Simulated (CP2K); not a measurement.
Consider trifluorosilane at its PBE geometry (Å).

```xyz
5

F    -0.6894    1.3469   -0.4219
Si    0.0083    0.0028    0.0392
F    -0.9382   -1.1965   -0.3667
F     1.3767   -0.1746   -0.7375
H     0.2426    0.0214    1.4869
```

Method: CP2K XAS_TDP, all-electron GAPW, PBEh(45%), aug-pc-2, TDA, GW2X-corrected core level, ZORA, spin–orbit coupling.

Q: Where do the Si L₂,₃-edge lines lie, and how strong are they?

Leading lines: Si2 107.45 eV. The leading line of an atom is its first one with 35 % of the strongest within 2.5 eV of its lowest line over the strength cut. Core ionisation energies at this level: Si2 110.20/110.27/110.85 eV; the 2p½ level lies 0.61 eV above the 2p3/2 pair.

The first six lines of each atom computed with a strength over 0.0003:

```csv
atom,energy (eV),states,"strength, one atom",above the computed threshold
Si2 (bonded to 3 F and H),107.07,1,0.0008,
,107.12,2,0.0014,
,107.17,1,0.0047,
,107.19,2,0.0008,
,107.23,1,0.0043,
,107.45,1,0.0091,
```

Lines are vertical, at one geometry, with no vibrational structure. GW2X ionisation energies and lines can be off by 1 to 2 eV either way, and a good line position may hide errors that cancel. Rydberg lines, and the discretised continuum above threshold, depend on the basis and the box.

The run (CP2K, core-level spectrum, PBEh(45%), all-electron, F3HSi, 5 atoms, basis aug-pc-2) took 39 s on 2 threads of Arm Neoverse V1, shared host.

[Banner, clock and machine lines of the logs are left out without a mark of their own.]

[Logs are printed without paths, hosts, clocks, repeated set-up lines and the standing remarks that a program may print on its own settings, such as how far it seeks lower states.]

[Hosts, paths, dates, database ids (printed as entryN), source tags and the programs' standing remarks are cut or masked in the printed files.]
